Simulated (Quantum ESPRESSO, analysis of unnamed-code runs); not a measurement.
### Sn_Li in LiF (Fm-3m): configuration coordinates (+2/+1) (Quantum ESPRESSO)

The cell holds 64 atoms: 31 Li, 32 F and 1 Sn. Its edges and angles: a = 8.130 Å, b = 8.130 Å, c = 8.130 Å, α = 90.0°, β = 90.0°, γ = 90.0°. It derives from LiF. Nearest the centre at fractional (0.500, 0.500, 0.500): Sn57 at 0.01 Å, F62 at 2.25 Å, F61 at 2.26 Å, F63 at 2.26 Å, F31 at 2.26 Å, F53 at 2.26 Å, F46 at 2.27 Å, Li60 at 3.04 Å. The cell carries charge +1.

- method: Quantum ESPRESSO plane-wave DFT, PBE, GBRV 1.5 PBE potentials; relaxation of all atoms of a defect supercell at fixed charge in a uniform background (and 2 further levels or steps)
- program: Quantum ESPRESSO 7.5 and analysis of the unnamed code runs 0.2.0
- settings of one run: cutoff 612.256 eV, 173 bands, valence Sn: 14.0, F: 7.0, Li: 3.0 e, potential kinds Sn: us, F: us, Li: us
- cost: 10 runs, 18 min in all on 4 MPI ranks of Arm Neoverse V1, shared host (the runs of this entry)
- notes: The cell carries charge +1 in a uniform background. These are differences at fixed charge from uncorrected cell energies; ions beyond the cell can’t answer, so in an ionic host they are too small. No level is placed here, since that needs the host’s edges and a correction. Limits: one start from small random displacements, which can miss a deeper distorted minimum; one cell of 64 atoms at the zone centre, images 8.1 Å apart; that one point can miss the host’s band edges, so a level near an edge may be bound by the sampling alone; PBE makes the gap too small and tends to spread out bound carriers.
- ΔQ: 1.56 amu½ Å
- relaxation energy of charge plus 2: 0.97 eV
- relaxation energy of charge plus 1: 1.11 eV
- Huang–Rhys factor of charge plus 1: 18.0

The change of charge moves the atoms by ΔQ = 1.56 amu½ Å, and the cell's lattice takes up 0.97 eV (charge +2) and 1.11 eV (charge +1). From the minimum of charge +1 to that of charge +2 the largest moves are 0.12 to 0.14 Å, by 6 F atoms, 2.3 Å from the defect's centre.

[Hosts, paths, dates, database ids (printed as entryN), source tags and the programs' standing remarks are cut or masked in the printed files.]
